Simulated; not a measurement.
# ScAlN2 (wurtzite [0001] superlattice) (P3m1): band gap by G0W0 on PBEsol

How far does one-shot GW move the PBEsol gap of ScAlN2 (wurtzite [0001] superlattice) (P3m1)?

Method: PBEsol, then G0W0 on it, plane waves, PAW.

This is a report of a sequence of runs, with most program output left out.

The structure was built from a prototype and need not be the compound's stable phase.

### Step 1. The starting structure

It takes space group P3m1 (No. 156, trigonal). The conventional cell has a = 3.302 Å, b = 3.302 Å, c = 10.561 Å, α = 90.00°, β = 90.00°, γ = 120.00°. Nearest to Al lie 4 N at 1.88 to 2.03 Å. Nearest to N lie 4 Al at 1.88 to 2.00 Å. Nearest to Al lie 4 N at 1.88 to 2.00 Å. N has 1 Al at 1.88 Å and 3 Sc at 2.00 Å nearest. Sc has 4 N at 2.00 to 2.10 Å nearest. Nearest to N lie 4 Sc at 2.03 to 2.10 Å. It derives from AlN. Farther neighbours and most contacts between anions are not listed.

Coordinates:

```cif
data_structure
_symmetry_space_group_name_H-M 'P 1'
_symmetry_Int_Tables_number 1
_cell_length_a 3.3015
_cell_length_b 3.3015
_cell_length_c 10.5610
_cell_angle_alpha 90.000
_cell_angle_beta 90.000
_cell_angle_gamma 120.000
_cell_volume 99.69
loop_
_atom_site_label
_atom_site_type_symbol
_atom_site_fract_x
_atom_site_fract_y
_atom_site_fract_z
_atom_site_occupancy
Al1 Al 0.33333 0.66667 0.03249 1
N2 N 0.33333 0.66667 0.21030 1
Al3 Al 0.66667 0.33333 0.26831 1
N4 N 0.66667 0.33333 0.44612 1
Sc5 Sc 0.33333 0.66667 0.50414 1
N6 N 0.33333 0.66667 0.70333 1
Sc7 Sc 0.66667 0.33333 0.76831 1
N8 N 0.66667 0.33333 0.96751 1
```

The start is a generated structure, not a measured one.

The logs state that the PAW files were generated under PBE.

### Step 2. Relaxation

The structure is relaxed first.

This step: DFT, PBEsol, plane waves, PAW; PAW set soft_1.

File input.yaml:

```yaml
crystal:
  lattice:
    - [3.3015, 0.0, 0.0]
    - [-1.65075, 2.8591828706, 0.0]
    - [0.0, 0.0, 10.561]
  atoms:
    - { symbol: Al, position: [0.3333333333, 0.6666666667, 0.032494082] }
    - { symbol: "N", position: [0.3333333333, 0.6666666667, 0.2103027175] }
    - { symbol: Al, position: [0.6666666667, 0.3333333333, 0.2683145535] }
    - { symbol: "N", position: [0.6666666667, 0.3333333333, 0.4461231891] }
    - { symbol: Sc, position: [0.3333333333, 0.6666666667, 0.5041350251] }
    - { symbol: "N", position: [0.3333333333, 0.6666666667, 0.7033263895] }
    - { symbol: Sc, position: [0.6666666667, 0.3333333333, 0.7683145535] }
    - { symbol: "N", position: [0.6666666667, 0.3333333333, 0.967505918] }
kpoints:
  mp_grid: { grid: [9, 9, 2] }
hamiltonian:
  xc: pbesol
  pseudopotentials: { kind: paw, paw: { folder: soft_1 }, xc_functional: pbe }
scf:
  occupations: { method: fermi_dirac, width: 0.02 }
relax:
  f_tol: 0.015
  max_steps: 100
  cell: {}
```

On the command line:

```sh
$ dft run input.yaml --threads 8 --pin off --max-ram 17510MiB --backend cpu --events-out ev --progress --plain --runs-dir out
```

It took 15 s on 8 threads of Arm Neoverse N1, shared host; peak memory 0.49 GiB.

The steps of the relaxation:

| step | energy less that of the first step (eV) | largest force component (eV/Å) | pressure (GPa) | volume (Å³) |
| --- | --- | --- | --- | --- |
| 1 | 0.0000 | 1.6517 | -1.36 | 99.69 |
| 2 | -0.2097 | 0.3846 | -1.63 | 99.00 |
| 3 | -0.2263 | 0.2470 | -0.63 | 98.34 |
| 4 | -0.2345 | 0.0688 | 0.01 | 97.96 |
| 5 | -0.2352 | 0.0299 | 0.04 | 97.92 |
| 6 | -0.2355 | 0.0147 | 0.00 | 97.93 |
| 7 | -0.2356 | 0.0063 | 0.00 | 97.92 |
| 8* | -0.2338 | 0.0064 | -0.04 | 97.92 |
| 9 | -0.2338 | 0.0024 | 0.00 | 97.89 |
| 10* | -0.2337 | 0.0024 | 0.00 | 97.89 |

Relaxation steps marked * repeat the geometry before them on a plane-wave basis chosen anew for their cell, so energy and pressure can jump there.

The run keeps the 6 symmetry operations that it works with, so distortions that break them were not tested.

| conventional cell, symmetrised | before | after | change |
| --- | --- | --- | --- |
| a (Å) | 3.302 | 3.305 | +0.1 % |
| b (Å) | 3.302 | 3.305 | +0.1 % |
| c (Å) | 10.561 | 10.350 | -2.0 % |
| volume (Å³/atom) | 12.46 | 12.24 | -1.8 % |

The atoms that moved most (Å, as changes of fractional coordinates times the final cell):

| atom | dx | dy | dz | length |
| --- | --- | --- | --- | --- |
| N8 | 0.000 | 0.000 | 0.129 | 0.129 |
| Al3 | 0.000 | 0.000 | -0.108 | 0.108 |
| N4 | 0.000 | 0.000 | -0.065 | 0.065 |
| Sc7 | 0.000 | 0.000 | 0.053 | 0.053 |
| Al1 | 0.000 | 0.000 | -0.040 | 0.040 |
| N6 | 0.000 | 0.000 | 0.034 | 0.034 |
| Sc5 | 0.000 | 0.000 | -0.021 | 0.021 |
| N2 | 0.000 | 0.000 | 0.018 | 0.018 |

### Step 3. Bands along the symmetry lines

Levels along a band path and on the mesh show where this functional puts the band edges.

File input.yaml:

```yaml
crystal:
  lattice:
    - [3.3046644441, 0.0, 0.0]
    - [-1.6523322221, 2.8619233596, 0.0]
    - [0.0, 0.0, 10.3503616117]
  atoms:
    - { symbol: Al, position: [0.3333333333, 0.6666666667, 0.0286679876] }
    - { symbol: "N", position: [0.3333333333, 0.6666666667, 0.2120668889] }
    - { symbol: Al, position: [0.6666666667, 0.3333333333, 0.2578515537] }
    - { symbol: "N", position: [0.6666666667, 0.3333333333, 0.4398211601] }
    - { symbol: Sc, position: [0.3333333333, 0.6666666667, 0.5020872234] }
    - { symbol: "N", position: [0.3333333333, 0.6666666667, 0.7066040052] }
    - { symbol: Sc, position: [0.6666666667, 0.3333333333, 0.7734047555] }
    - { symbol: "N", position: [0.6666666667, 0.3333333333, 0.980012854] }
kpoints:
  mp_grid: { grid: [12, 12, 2] }
  band_path:
    path:
      - [[0.0, 0.0, 0.0], [0.5, 0.0, 0.0], [0.33333333, 0.33333333, 0.0], [0.0, 0.0, 0.0], [0.0, 0.0, 0.5], [0.5, 0.0, 0.5], [0.33333333, 0.33333333, 0.5], [0.0, 0.0, 0.5]]
      - [[0.5, 0.0, 0.5], [0.5, 0.0, 0.0]]
      - [[0.33333333, 0.33333333, 0.5], [0.33333333, 0.33333333, 0.0]]
    npoints: 10
hamiltonian:
  xc: pbesol
  pseudopotentials: { kind: paw, paw: { folder: soft_1 }, xc_functional: pbe }
scf:
  occupations: { method: fermi_dirac, width: 0.02 }
  n_extra_bands: 6
output:
  eigenvalues: true
  forces: true
  stress: true
  write_density: true
  write_potential: true
  elf: true
  volumetric_format: npy
```

Run time: 6.3 s. Hardware: 8 threads; peak memory 0.56 GiB.

This step gave:

| Item | Value |
| --- | --- |
| pressure | -0.002958 GPa |
| filled bands | 24 |
| gap | 3.078 eV |
| valence top at | K |
| conduction bottom at | H |
| least direct gap | 3.082 eV |

Over mesh and path the gap is 3.078 eV, from k = (0.333, 0.333, 0.000) to k = (0.333, 0.333, 0.500). The least direct gap found is 3.082 eV, at k = (0.333, 0.333, 0.000).

The electronic bands at the labelled points (eV, zero at the top of the highest nominally filled band):

| point | band 21 | band 22 | band 23 | band 24 | band 25 | band 26 | band 27 | band 28 |
| --- | --- | --- | --- | --- | --- | --- | --- | --- |
| Γ | -0.93 | -0.47 | -0.47 | -0.22 | 3.46 | 4.86 | 4.88 | 4.88 |
| halfway | -1.01 | -0.93 | -0.44 | -0.16 | 3.71 | 4.85 | 4.86 | 5.00 |
| M | -0.69 | -0.61 | -0.37 | -0.05 | 3.40 | 4.12 | 4.54 | 5.44 |
| halfway | -0.94 | -0.65 | -0.28 | -0.06 | 3.41 | 3.98 | 4.57 | 4.96 |
| K | -1.07 | -1.05 | -0.17 | 0.00 | 3.08 | 3.62 | 4.62 | 4.74 |
| halfway | -0.96 | -0.83 | -0.52 | -0.13 | 3.81 | 4.31 | 5.06 | 5.34 |
| Γ | -0.93 | -0.47 | -0.47 | -0.22 | 3.46 | 4.86 | 4.88 | 4.88 |
| halfway | -0.92 | -0.47 | -0.47 | -0.35 | 3.61 | 4.81 | 4.88 | 4.88 |
| A | -0.90 | -0.49 | -0.48 | -0.48 | 3.80 | 4.72 | 4.89 | 4.89 |
| halfway | -1.01 | -0.76 | -0.50 | -0.20 | 3.68 | 4.86 | 4.87 | 5.17 |
| L | -0.77 | -0.51 | -0.25 | -0.11 | 3.22 | 4.28 | 4.72 | 5.12 |
| halfway | -0.74 | -0.53 | -0.34 | -0.11 | 3.31 | 4.00 | 4.50 | 4.92 |
| H | -0.76 | -0.53 | -0.39 | -0.07 | 3.08 | 3.61 | 4.47 | 4.50 |
| halfway | -0.95 | -0.76 | -0.62 | -0.12 | 3.82 | 4.27 | 5.04 | 5.33 |
| A | -0.90 | -0.49 | -0.48 | -0.48 | 3.80 | 4.72 | 4.89 | 4.89 |
| jump to L | -0.77 | -0.51 | -0.25 | -0.11 | 3.22 | 4.28 | 4.72 | 5.12 |
| halfway | -0.73 | -0.56 | -0.31 | -0.08 | 3.30 | 4.20 | 4.61 | 5.42 |
| M | -0.69 | -0.61 | -0.37 | -0.05 | 3.40 | 4.12 | 4.54 | 5.44 |
| jump to H | -0.76 | -0.53 | -0.39 | -0.07 | 3.08 | 3.61 | 4.47 | 4.50 |
| halfway | -0.91 | -0.81 | -0.23 | -0.03 | 3.08 | 3.62 | 4.56 | 4.60 |
| K | -1.07 | -1.05 | -0.17 | 0.00 | 3.08 | 3.62 | 4.62 | 4.74 |

ELF in the ca plane at fractional y = 0.333, with atoms of Al and N and Sc within 0.2 Å of it. It is the smooth field of the valence electrons, not physical close to the nuclei.

Values, 5 rows by 16 columns, each cell a mean:
```
0.77 0.36 0.21 0.39 0.21 0.41 0.74 0.72 0.46 0.13 0.13 0.28 0.50 0.30 0.48 0.76
0.64 0.50 0.13 0.04 0.09 0.60 0.65 0.44 0.75 0.25 0.06 0.60 0.28 0.49 0.58 0.46
0.77 0.37 0.21 0.38 0.21 0.42 0.74 0.71 0.48 0.13 0.13 0.30 0.51 0.32 0.48 0.76
0.39 0.20 0.41 0.66 0.53 0.16 0.21 0.19 0.19 0.09 0.50 0.56 0.33 0.10 0.20 0.41
0.37 0.19 0.42 0.67 0.54 0.15 0.19 0.16 0.17 0.09 0.52 0.59 0.33 0.10 0.18 0.39
```
Columns run along c (10.4 Å), rows up along a (3.3 Å). Atoms in or near the plane, at fractional coordinates: Al at (0.26, 0.67), N at (0.44, 0.67), Sc at (0.77, 0.67), N at (0.98, 0.67).

Valence density in the ca plane at fractional y = 0.333, with atoms of Al and N and Sc within 0.2 Å of it. It is the smooth field of the valence electrons, not physical close to the nuclei.

Ten steps, logarithmic in the rise over the least value, from '0' (0.1 e/Å³) to '9' (8.0 e/Å³), each cell a mean:
```
43211222212345421001245521245
65311111124577531001478863467
76311100024688642001699974578
75311110024677641001589964577
54211222123466531001367742356
32111232211233321012333311233
21112333210112331112332100012
11112333210012331113332100011
22112233211123321012332200122
```
Columns run along c (10.4 Å), rows up along a (3.3 Å). Atoms in or near the plane, at fractional coordinates: Al at (0.26, 0.67), N at (0.44, 0.67), Sc at (0.77, 0.67), N at (0.98, 0.67).

### Step 4. The quasiparticle correction

G0W0 replaces the xc potential by a self-energy built once from the orbitals of the start. Levels are corrected in the window of bands that the input names, at points of the mesh.

This step: G0W0 on PBEsol, plane waves, PAW; PAW set soft_1.

input.yaml, the sections that differ from step 3:

```yaml
kpoints:
  mp_grid: { grid: [6, 6, 2] }
scf:
  occupations: { method: fixed }
gw:
  n_empty_bands: 256
  ecut_chi: 110.0
  qp_bands: [v2, c2]
  qp_kpoints: band_edges
  screening: { model: contour_deformation }
# crystal, hamiltonian: as in step 3
# output: removed
```

The job ended after 2.9 min (8 threads; peak memory 2.2 GiB; 21 min of CPU time).

This step gave:

- bands summed: 280
- RPA ε∞ on this mesh (eigenvalues): 5.607, 5.622, 5.622
- plane waves in the screening matrix: 263
- q-points in the mesh: 72
- G0W0 gap over the corrected points: 4.446 eV
- k of the valence top: 0, -0.5, 0
- k of the conduction bottom: 0, 0, 0
- starting gap on the mesh: 3.078 eV
- Z at the valence top: 0.7486
- Z at the conduction bottom: 0.8011
- least direct G0W0 gap over the corrected points: 4.528 eV

Over all 14 irreducible mesh points the G0W0 gap is 4.446 eV, from k = (0.000, -0.500, 0.000) to k = Γ. The PBEsol gap of this run on the mesh is 3.078 eV. Other states bound it: the two that bound the G0W0 gap lie 3.510 eV apart in PBEsol, so state for state the correction is 4.446 − 3.510 = +0.936 eV, while gap against gap it is 4.446 − 3.078 = +1.368 eV. The start of this run differs from the step before in mesh (12×12×2 and 6×6×2).

Labels follow the order of the start: v1 is the top filled band, c1 the lowest empty one; levels that stay degenerate share a row, the window can cut a multiplet, doubted levels are not marked in this list, bands outside the window were not corrected, and the list may be a part of the corrected levels. The levels before and after the correction (eV, zero at the valence-band top of each column):

|  | conduction bottom | valence top |
| --- | --- | --- |
| Kohn-Sham | 3.08 | 0.00 |
| G0W0 | 4.45 | 0.00 |

|  | level | occupation | energy (eV) |
| --- | --- | --- | --- |
| Kohn-Sham | Γ v2 | 2 | -0.468 |
| Kohn-Sham | Γ v1 | 2 | -0.222 |
| Kohn-Sham | Γ c1 | 0 | 3.459 |
| Kohn-Sham | Γ c2 | 0 | 4.861 |
| Kohn-Sham | (0 -0.5 0) v2 | 2 | -0.369 |
| Kohn-Sham | (0 -0.5 0) v1 | 2 | -0.051 |
| Kohn-Sham | (0 -0.5 0) c1 | 0 | 3.399 |
| Kohn-Sham | (0 -0.5 0) c2 | 0 | 4.118 |
| G0W0 | Γ v2 | 2 | -0.672 |
| G0W0 | Γ v1 | 2 | -0.316 |
| G0W0 | Γ c1 | 0 | 4.446 |
| G0W0 | Γ c2 | 0 | 6.173 |
| G0W0 | (0 -0.5 0) v2 | 2 | -0.517 |
| G0W0 | (0 -0.5 0) v1 | 2 | 0.000 |
| G0W0 | (0 -0.5 0) c1 | 0 | 4.712 |
| G0W0 | (0 -0.5 0) c2 | 0 | 5.505 |

The parts of the quasiparticle energy for the two states that bound the G0W0 gap, in eV on the run's own scale (QP = start + Σx + Σc − Vxc, with Σc at the quasiparticle energy):

| edge | k | band | start | Σx | Σc | Vxc | Z | QP |
| --- | --- | --- | --- | --- | --- | --- | --- | --- |
| valence top | (0.000, -0.500, 0.000) | 24 | 7.647 | −21.615 | 3.211 | −18.072 | 0.749 | 7.314 |
| conduction bottom | Γ | 25 | 11.156 | −8.908 | −3.818 | −13.330 | 0.801 | 11.761 |

### Step 5. The runs together

Each gap is the least one over the points named; times are wall times on shared hosts, not benchmarks. A G0W0 time includes the run's own self-consistent start. Rows marked * are further runs, not shown as steps, whose inputs differ from the G0W0 step on the same start in the columns given; solver thresholds can differ too.

| level | mesh | files, cutoff | bands summed, screening | points | gap (eV) | valence top | conduction bottom | least direct gap (eV) | time |
| --- | --- | --- | --- | --- | --- | --- | --- | --- | --- |
| PBEsol | 12×12×2 | soft_1 PAW, 420 eV | - | mesh and path | 3.078 | (0.333, 0.333, 0.000) | (0.333, 0.333, 0.500) | 3.082 | 6.3 s |
| G0W0@PBEsol* | 6×6×2 | soft_1 PAW, 420 eV | 88, 44 eV | all 14 irreducible mesh points | 4.128 | (0.000, -0.500, 0.000) | Γ | 4.418 | 25 s |
| G0W0@PBEsol | 6×6×2 | soft_1 PAW, 420 eV | 280, 110 eV | all 14 irreducible mesh points | 4.446 | (0.000, -0.500, 0.000) | Γ | 4.528 | 2.9 min |

### Step 6. Results

| Quantity | Value |
| --- | --- |
| PBEsol gap over mesh and path | 3.078 eV, from k = (0.333, 0.333, 0.000) to k = (0.333, 0.333, 0.500) |
| G0W0@PBEsol gap over all 14 irreducible mesh points | 4.446 eV, from k = (0.000, -0.500, 0.000) to k = Γ |
| GW settings | 6×6×2 mesh, 256 empty bands, screening to 110 eV, PAW set soft_1 files |
| known limits | finite bands, screening cutoff and k mesh; no spin-orbit coupling in G0W0 |

In words: Over all 14 irreducible mesh points the G0W0 gap is 4.446 eV, from k = (0.000, -0.500, 0.000) to k = Γ. The PBEsol gap of this run on the mesh is 3.078 eV. Other states bound it: the two that bound the G0W0 gap lie 3.510 eV apart in PBEsol, so state for state the correction is 4.446 − 3.510 = +0.936 eV, while gap against gap it is 4.446 − 3.078 = +1.368 eV. The valence state moves by 7.314 − 7.647 = −0.333 eV and the conduction state by 11.761 − 11.156 = +0.605 eV, on the run's own scale; with 88 bands the edge states move by +0.222 and +0.840 eV, so the split between the edges depends on the bands and cutoff. Both edges that PBEsol shows over mesh and path lie at k points where levels were corrected. G0W0 has the valence top and conduction bottom at another k point than that. Levels at other points were not corrected, so a lower G0W0 gap elsewhere in the zone is not ruled out. From 88 bands and 44 eV to 280 bands and 110 eV the gap moves by 4.446 − 4.128 = +0.318 eV; bands and screening cutoff rise together, so their parts are not told apart. Two runs can't test a law of convergence, so the limit is not known. The G0W0 runs are scalar-relativistic. No pair of G0W0 runs that differ in the mesh alone is shown (6×6×2 is a supercell whose nearest images lie 20 Å apart), so the error from the mesh is not known here. G0W0 is shown with one set of atomic data (soft_1 PAW), so the error from the files is not known here.

[Paths, hosts, dates, memory and timing lines, banners, echoed tables and standing remarks are left out of the program output.]

[Logs are printed without paths, hosts, clocks, repeated set-up lines and the standing remarks that a program may print on its own settings, such as how far it seeks lower states.]

[Runs of the session that timed out or met a known fault of the program may be left out.]

[Cells called generated may have been cut or substituted from an entry of the Crystallography Open Database or the Materials Project.]

[Hosts, paths, dates, database ids (printed as entryN), source tags and the programs' standing remarks are cut or masked in the printed files.]

[Where an RPA ε∞ is given, it is that of the G0W0 mesh and is not shown converged in it. Names of k-points follow the symmetry that the program found, which can be lower than the space group named. Band edges on a path are those of the sampled points; other points can move an edge, and change direct to indirect where valleys lie close.]

[Hybrid gaps are those of their k-mesh and are not shown converged in it.]
